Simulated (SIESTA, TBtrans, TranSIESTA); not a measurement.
# Green-function transport: In chain with CO on top of one atom, part 2 of 3

Wanted: T(E) and the current-voltage curve of In chain with CO on top of one atom. The current runs along the third cell vector; the first and last atoms are layers of the leads.

SIESTA 5.4.2, TranSIESTA 5.4.2 and TBtrans 5.4.2; PBEsol, numerical atomic orbitals (DZP), PseudoDojo norm-conserving files converted to PSML; Green functions with half-infinite leads (the session's first sound run).

So far, transmission at the Fermi level: step 4 (transmission at zero bias) 1.86; step 6 (bias 0.1 V) 1.87; step 8 (bias 0.2 V) 1.91.

## Step 10: Transmission and current under bias, case first run, bias 0.4 V

This step: PBEsol, numerical atomic orbitals (DZP), PseudoDojo norm-conserving files converted to PSML; open system by non-equilibrium Green functions (TBtrans 5.4.2).

TBT.fdf

```
TS.Voltage 0.4 eV
%block TBT.k
  1 0 0 0.0
  0 1 0 0.0
  0 0 1 0.0
%endblock TBT.k
%block TBT.Contour.line
  from -2.0125 eV to 2.0125 eV
  delta 0.025 eV
  method mid-rule
%endblock TBT.Contour.line
TBT.T.Bulk true
TBT.DOS.Gf true
TBT.T.Eig 3
TBT.Elecs.Eta 0.0001 eV
TBT.DOS.A true
TBT.Current.Orb true
%include DEV.fdf
```

On the command line:

```
> OMP_NUM_THREADS=1 mpirun -n 4 tbtrans TBT.fdf > main.tbt0.4.out
```

Elapsed: 1.4 s, on 4 MPI ranks of Arm Neoverse V2, shared host; peak memory 0.2 GiB.

One spin; bias 0.4 V; set to 0 where a lead has no channel. Transmission against energy, zero at the mean Fermi level:

energy (eV), transmission and a bar:
```
   -2.000       0.00 
   -1.900       0.00 
   -1.800       0.00 
   -1.700       0.00 
   -1.600       0.00 
   -1.500       0.00 
   -1.400       0.00 
   -1.300       0.00 
   -1.200       0.00 
   -1.100       0.50 #######
   -1.000       0.69 ##########
   -0.900       0.75 ###########
   -0.800       0.78 ############
   -0.700       0.80 ############
   -0.600       0.82 ############
   -0.500       0.83 ############
   -0.400       0.84 #############
   -0.300       0.88 #############
   -0.200       0.89 #############
   -0.175       0.89 #############
   -0.100       0.65 ##########
    0.000       0.89 #############
    0.100       1.69 #########################
    0.200       1.63 ########################
    0.300       1.58 ########################
    0.400       1.56 #######################
    0.500       1.57 #######################
    0.600       1.60 ########################
    0.700       1.65 #########################
    0.800       1.72 ##########################
    0.900       1.80 ###########################
    1.000       1.87 ############################
    1.100       1.94 #############################
    1.200       1.98 ##############################
    1.300       2.00 ##############################
    1.325       2.00 ##############################
    1.400       2.00 ##############################
    1.500       1.97 #############################
    1.600       1.91 #############################
    1.700       1.84 ############################
    1.800       1.76 ##########################
    1.900       1.68 #########################
    2.000       1.60 ########################
```

The current is 36.1 μA for both spins, so I/V is 1.17 G0. TBtrans prints one spin, half of that. It rests on the potential of the step before, which overshoots the leads' levels, so it shares that doubt. By hand: Landauer's sum over the window from -0.2 to 0.2 eV: T at five even points is 0.893, 0.648, 0.892, 1.69, 1.63, Simpson's rule gives a mean of 1.14, and I ≈ 77.48 µS × 1.14 × 0.4 V = 35.3 μA, with sharp Fermi edges.

## Step 11: Transmission and current under bias, case first run, bias 0.7 V

The self-consistent run for this step, of the same form as before, is left out; it ended after 20 cycles with 0.092 electron out of balance. Its potential overshoots the leads' levels.

Changes to TBT.fdf since step 10:

```diff
@@ -1,2 +1,2 @@
-TS.Voltage 0.4 eV
+TS.Voltage 0.7 eV
 %block TBT.k
```

On the command line:

```
> OMP_NUM_THREADS=1 mpirun -n 4 tbtrans TBT.fdf > main.tbt0.7.out
```

Wall time 1.3 s (4 MPI ranks); peak memory 0.2 GiB.

One spin; bias 0.7 V; set to 0 where a lead has no channel. Transmission against energy, zero at the mean Fermi level:

```csv
energy (eV),transmission
-2.000,0
-1.900,0
-1.800,0
-1.700,0
-1.650,0.168
-1.600,0
-1.500,0
-1.400,0
-1.300,0
-1.200,0
-1.100,0
-1.000,0
-0.900,0.571
-0.800,0.688
-0.700,0.747
-0.600,0.784
-0.500,0.824
-0.400,0.862
-0.300,0.874
-0.200,0.551
-0.100,0.882
0.000,0.897
0.100,0.902
0.200,1.02
0.300,1.26
0.400,1.35
0.500,1.44
0.600,1.54
0.700,1.66
0.800,1.78
0.900,1.90
1.000,2.00
1.100,2.07
1.200,2.09
1.225,2.10
1.300,2.08
1.400,2.03
1.500,1.94
1.600,1.83
1.700,1.72
1.800,1.63
1.900,1.54
2.000,1.47
```

The current is 51.0 μA for both spins, so I/V is 0.940 G0. TBtrans prints one spin, half of that. It rests on the potential of the step before, which overshoots the leads' levels, so it shares that doubt.

## Step 12: Current against voltage, case first run

This step: PBEsol, numerical atomic orbitals (DZP), PseudoDojo norm-conserving files converted to PSML; open system by non-equilibrium Green functions (SIESTA post-processed).

The currents of all voltages are gathered, beside the estimate that a fixed zero-bias T(E) would give.

Table of current through one cell, both spins by bias:

```csv
bias (V),self-consistent (μA),from the zero-bias transmission (μA)
0.000,0,0
0.100,14.1,14.2
0.200,25.7,27.9
0.400,36.1,51.7
0.700,51.0,83.5
```

## Step 13: The open system under bias, case bias reversed, bias -0.1 V

This step: PBEsol, numerical atomic orbitals (DZP), PseudoDojo norm-conserving files converted to PSML; open system by non-equilibrium Green functions (TranSIESTA 5.4.2).

The bias is reversed, starting again from a zero-bias density: -0.1 V.

DEV.fdf

```
SystemLabel DEV
NumberOfAtoms 13
NumberOfSpecies 3
%block ChemicalSpeciesLabel
  1 49 In
  2 6 C
  3 8 O
%endblock ChemicalSpeciesLabel
LatticeConstant 1.0 Ang
%block LatticeVectors
  9.000000 0.000000 0.000000
  0.000000 9.000000 0.000000
  0.000000 0.000000 32.450000
%endblock LatticeVectors
AtomicCoordinatesFormat Ang
%block AtomicCoordinatesAndAtomicSpecies
  4.500000 4.500000 1.475000 1
  4.500000 4.500000 4.425000 1
  4.500000 4.500000 7.375000 1
  4.500000 4.500000 10.325000 1
  4.500000 4.500000 13.275000 1
  4.500000 4.500000 16.225000 1
  6.445700 4.500000 16.225000 2
  7.605700 4.500000 16.225000 3
  4.500000 4.500000 19.175000 1
  4.500000 4.500000 22.125000 1
  4.500000 4.500000 25.075000 1
  4.500000 4.500000 28.025000 1
  4.500000 4.500000 30.975000 1
%endblock AtomicCoordinatesAndAtomicSpecies
XC.Functional GGA
XC.Authors PBEsol
PAO.BasisSize DZP
PAO.EnergyShift 0.01 Ry
PAO.SplitNorm 0.15
Mesh.Cutoff 300 Ry
ElectronicTemperature 300 K
Spin non-polarized
MaxSCFIterations 120
SCF.MustConverge true
SCF.DM.Tolerance 0.002
SCF.H.Tolerance 0.03 eV
TS.SCF.DM.Tolerance 0.0001
TS.SCF.H.Tolerance 3.675e-04 Ry
SCF.Mixer.Method Pulay
SCF.Mixer.Weight 0.1
SCF.Mixer.History 4
WriteMullikenPop 1
%block kgrid.MonkhorstPack
  1 0 0 0.0
  0 1 0 0.0
  0 0 5 0.0
%endblock kgrid.MonkhorstPack
%block TS.Elecs
  Left
  Right
%endblock TS.Elecs
%block TS.Elec.Left
  HS ELEC.TSHS
  DM-init bulk
  chemical-potential Left
  semi-inf-direction -A3
  electrode-position 1
  bulk true
  Eta 0.0001 eV
  Out-of-core true
  tbt.Out-of-core false
%endblock TS.Elec.Left
%block TS.Elec.Right
  HS ELEC.TSHS
  DM-init bulk
  chemical-potential Right
  semi-inf-direction +A3
  electrode-position end -1
  bulk true
  Eta 0.0001 eV
  Out-of-core true
  tbt.Out-of-core false
%endblock TS.Elec.Right
%block TS.ChemPots
  Left
  Right
%endblock TS.ChemPots
%block TS.ChemPot.Left
  mu V/2
  contour.eq
    begin
      C-Left
      T-Left
    end
%endblock TS.ChemPot.Left
%block TS.Contour.C-Left
  part circle
  from -40.0 eV + V/2 to -10 kT + V/2
  points 25
  method g-legendre
%endblock TS.Contour.C-Left
%block TS.Contour.T-Left
  part tail
  from prev to inf
  points 10
  method g-fermi
%endblock TS.Contour.T-Left
%block TS.ChemPot.Right
  mu -V/2
  contour.eq
    begin
      C-Right
      T-Right
    end
%endblock TS.ChemPot.Right
%block TS.Contour.C-Right
  part circle
  from -40.0 eV - V/2 to -10 kT - V/2
  points 25
  method g-legendre
%endblock TS.Contour.C-Right
%block TS.Contour.T-Right
  part tail
  from prev to inf
  points 10
  method g-fermi
%endblock TS.Contour.T-Right
TS.Elecs.Neglect.Principal true
TS.Contours.Eq.Pole 2.5 eV
%block TS.Contours.nEq
  neq
%endblock TS.Contours.nEq
%block TS.Contour.nEq.neq
  part line
  from -|V|/2 - 5 kT to |V|/2 + 5 kT
  delta 0.02 eV
  method mid-rule
%endblock TS.Contour.nEq.neq
SaveElectrostaticPotential true
DM.UseSaveDM true
SolutionMethod transiesta
TS.Voltage -0.1 eV
TS.SCF.dQ.Converge false
TS.Contours.nEq.Eta 0.005 eV
```

On the command line:

```
> OMP_NUM_THREADS=1 mpirun -n 4 siesta DEV.fdf > reverse.scf-0.1.out
```

Run time: 22 s. Hardware: 4 MPI ranks; peak memory 1.3 GiB.

Electrostatic, mean over the points within 1.5 Å of the atoms' projections. Table of potential energy less that at 0 V, bias -0.1 V by z:

```csv
z (Å),"potential energy less that at 0 V, bias -0.1 V (eV)"
0,-0.0500
1,-0.0489
2,-0.0480
3,-0.0471
4,-0.0465
5,-0.0463
6,-0.0469
7,-0.0490
8,-0.0516
9,-0.0489
10,-0.0502
11,-0.0451
12,-0.0336
13,-0.0246
14,-0.0116
15,-0.00195
16,0.00117
17,0.00181
18,0.00570
19,0.0183
20,0.0280
21,0.0363
22,0.0444
23,0.0435
24,0.0480
25,0.0489
26,0.0457
27,0.0448
28,0.0452
29,0.0462
30,0.0474
31,0.0486
32,0.0498
```

The open region is not held to a fixed charge; it ends 0.0022 electron under neutrality, which is small.

## Step 14: Transmission and current under bias, case bias reversed, bias -0.1 V

This step: PBEsol, numerical atomic orbitals (DZP), PseudoDojo norm-conserving files converted to PSML; open system by non-equilibrium Green functions (TBtrans 5.4.2).

Changes to TBT.fdf since step 11:

```diff
@@ -1,2 +1,2 @@
-TS.Voltage 0.7 eV
+TS.Voltage -0.1 eV
 %block TBT.k
```

On the command line:

```
> OMP_NUM_THREADS=1 mpirun -n 4 tbtrans TBT.fdf > reverse.tbt-0.1.out
```

The job ended after 1.3 s (4 MPI ranks; peak memory 0.21 GiB).

One spin; bias -0.1 V; set to 0 where a lead has no channel. Table of transmission by energy, zero at the mean Fermi level:

energy (eV), transmission and a bar:
```
   -2.000       0.00 
   -1.800       0.00 
   -1.600       0.00 
   -1.400       0.00 
   -1.200       0.79 ############
   -1.000       0.82 #############
   -0.800       0.84 #############
   -0.600       0.85 #############
   -0.400       0.86 #############
   -0.200       0.88 ##############
    0.000       1.87 #############################
    0.100       1.91 ##############################
    0.200       1.89 ##############################
    0.400       1.83 #############################
    0.600       1.81 ############################
    0.800       1.82 #############################
    1.000       1.85 #############################
    1.200       1.88 ##############################
    1.400       1.88 ##############################
    1.600       1.85 #############################
    1.800       1.77 ############################
    2.000       1.66 ##########################
```

The current is -14.1 μA for both spins, so I/V is 1.82 G0. TBtrans prints one spin, half of that. By hand: Landauer's sum over the window from -0.05 to 0.05 eV: T at five even points is 1.78, 1.84, 1.87, 1.89, 1.90, Simpson's rule gives a mean of 1.86, and I ≈ 77.48 µS × 1.86 × -0.1 V = -14.4 μA, with sharp Fermi edges.

## Step 15: Transmission and current under bias, case bias reversed, bias -0.2 V

The self-consistent run for this step, of the same form as before, is left out; it ended after 14 cycles with 0.0064 electron out of balance.

Changes to TBT.fdf since step 14:

```diff
@@ -1,2 +1,2 @@
-TS.Voltage -0.1 eV
+TS.Voltage -0.2 eV
 %block TBT.k
```

On the command line:

```
> OMP_NUM_THREADS=1 mpirun -n 4 tbtrans TBT.fdf > reverse.tbt-0.2.out
```

It took 1.3 s on 4 MPI ranks; peak memory 0.21 GiB.

One spin; bias -0.2 V; set to 0 where a lead has no channel. The transmission by energy, zero at the mean Fermi level:

energy (eV), transmission and a bar:
```
   -2.000       0.00 
   -1.800       0.00 
   -1.600       0.00 
   -1.400       0.00 
   -1.200       0.65 ##########
   -1.000       0.81 ############
   -0.800       0.83 #############
   -0.600       0.84 #############
   -0.400       0.85 #############
   -0.200       0.89 ##############
    0.000       1.91 #############################
    0.075       1.97 ##############################
    0.200       1.92 #############################
    0.400       1.83 ############################
    0.600       1.79 ###########################
    0.800       1.81 ############################
    1.000       1.85 ############################
    1.200       1.88 #############################
    1.400       1.89 #############################
    1.600       1.85 ############################
    1.800       1.77 ###########################
    2.000       1.66 #########################
```

The current is -25.7 μA for both spins, so I/V is 1.66 G0. TBtrans prints one spin, half of that.

## Step 16: Self-consistent junction under bias, case bias reversed, bias -0.4 V

This step: PBEsol, numerical atomic orbitals (DZP), PseudoDojo norm-conserving files converted to PSML; open system by non-equilibrium Green functions (TranSIESTA 5.4.2).

The bias moves on to -0.4 V from the last converged density.

Changes to DEV.fdf since step 13:

```diff
@@ -137,3 +137,3 @@
 SolutionMethod transiesta
-TS.Voltage -0.1 eV
+TS.Voltage -0.4 eV
 TS.SCF.dQ.Converge false
```

On the command line:

```
> OMP_NUM_THREADS=1 mpirun -n 4 siesta DEV.fdf > reverse.scf-0.4.out
```

The job ended after 26 s (4 MPI ranks; peak memory 1.4 GiB).

Electrostatic, mean over the points within 1.5 Å of the atoms' projections. The potential energy less that at 0 V, bias -0.4 V by z:

```csv
z (Å),"potential energy less that at 0 V, bias -0.4 V (eV)"
0,-0.200
1,-0.184
2,-0.172
3,-0.164
4,-0.160
5,-0.162
6,-0.169
7,-0.183
8,-0.196
9,-0.195
10,-0.203
11,-0.189
12,-0.159
13,-0.142
14,-0.113
15,-0.0945
16,-0.108
17,-0.0921
18,-0.0971
19,-0.109
20,-0.145
21,-0.234
22,-0.341
23,-0.285
24,-0.0779
25,0.0412
26,0.0447
27,0.0630
28,0.0909
29,0.120
30,0.147
31,0.172
32,0.193
```

The open region is not held to a fixed charge; it ends 0.056 electron under neutrality, which can shift levels. The potential overshoots the leads' levels inside the junction.

## Step 17: Transmission and current under bias, case bias reversed, bias -0.4 V

This step: PBEsol, numerical atomic orbitals (DZP), PseudoDojo norm-conserving files converted to PSML; open system by non-equilibrium Green functions (TBtrans 5.4.2).

Changes to TBT.fdf since step 15:

```diff
@@ -1,2 +1,2 @@
-TS.Voltage -0.2 eV
+TS.Voltage -0.4 eV
 %block TBT.k
```

On the command line:

```
> OMP_NUM_THREADS=1 mpirun -n 4 tbtrans TBT.fdf > reverse.tbt-0.4.out
```

Elapsed: 1.3 s, on 4 MPI ranks; peak memory 0.22 GiB.

One spin; bias -0.4 V; set to 0 where a lead has no channel. Transmission against energy, zero at the mean Fermi level:

energy (eV), transmission and a bar:
```
   -2.000       0.00 
   -1.900       0.00 
   -1.800       0.00 
   -1.700       0.00 
   -1.600       0.00 
   -1.500       0.00 
   -1.400       0.00 
   -1.300       0.00 
   -1.200       0.00 
   -1.100       0.50 #######
   -1.000       0.69 ##########
   -0.900       0.75 ###########
   -0.800       0.78 ############
   -0.700       0.80 ############
   -0.600       0.82 ############
   -0.500       0.83 ############
   -0.400       0.84 #############
   -0.300       0.88 #############
   -0.200       0.89 #############
   -0.175       0.89 #############
   -0.100       0.65 ##########
    0.000       0.89 #############
    0.100       1.69 #########################
    0.200       1.63 ########################
    0.300       1.58 ########################
    0.400       1.56 #######################
    0.500       1.57 #######################
    0.600       1.60 ########################
    0.700       1.65 #########################
    0.800       1.72 ##########################
    0.900       1.80 ###########################
    1.000       1.87 ############################
    1.100       1.94 #############################
    1.200       1.98 ##############################
    1.300       2.00 ##############################
    1.325       2.00 ##############################
    1.400       2.00 ##############################
    1.500       1.97 #############################
    1.600       1.91 #############################
    1.700       1.84 ############################
    1.800       1.76 ##########################
    1.900       1.68 #########################
    2.000       1.60 ########################
```

The current is -36.1 μA for both spins, so I/V is 1.17 G0. TBtrans prints one spin, half of that. It rests on the potential of the step before, which overshoots the leads' levels, so it shares that doubt.

## Step 18: The series together

Results by setting:

```csv
bias (V),"current (A, both spins)"
-0.4,-3.61e-5
-0.2,-2.57e-5
-0.1,-1.41e-5
0.1,1.41e-5
0.2,2.57e-5
0.4,3.61e-5
0.7,5.10e-5
```

The runs together. The transmission by energy, zero at the mean Fermi level:

```csv
energy (eV),-0.4 = 0.4,-0.2 = 0.2,-0.1,0.7
-2.000,0,0,0,0
-1.800,0,0,0,0
-1.600,0,0,0,0
-1.400,0,0,0,0
-1.200,0,0.652,0.788,0
-1.000,0.689,0.808,0.823,0
-0.800,0.781,0.830,0.836,0.688
-0.600,0.819,0.845,0.848,0.784
-0.400,0.843,0.855,0.856,0.862
-0.200,0.893,0.891,0.878,0.551
-0.175,0.893,0.894,0.891,0.781
0.000,0.892,1.91,1.87,0.897
0.075,1.66,1.97,1.91,0.901
0.100,1.69,1.96,1.91,0.902
0.200,1.63,1.92,1.89,1.02
0.400,1.56,1.83,1.83,1.35
0.600,1.60,1.79,1.81,1.54
0.800,1.72,1.81,1.82,1.78
1.000,1.87,1.85,1.85,2.00
1.200,1.98,1.88,1.88,2.09
1.225,1.99,1.89,1.88,2.10
1.325,2.00,1.89,1.89,2.07
1.400,2.00,1.89,1.88,2.03
1.600,1.91,1.85,1.85,1.83
1.800,1.76,1.77,1.77,1.63
2.000,1.60,1.66,1.66,1.47
```

## Step 19: The I-V curve, case bias reversed

This step: PBEsol, numerical atomic orbitals (DZP), PseudoDojo norm-conserving files converted to PSML; open system by non-equilibrium Green functions (SIESTA post-processed).

The current through one cell, both spins by bias:

```csv
bias (V),self-consistent (μA),from the zero-bias transmission (μA)
0.000,0,0
-0.100,-14.1,-14.2
-0.200,-25.7,-27.9
-0.400,-36.1,-51.7
```

[end of part 2 of 3]

[Logs are printed without paths, hosts, clocks, repeated set-up lines and the standing remarks that a program may print on its own settings, such as how far it seeks lower states.]

[Hosts, paths, dates, database ids (printed as entryN), source tags and the programs' standing remarks are cut or masked in the printed files.]
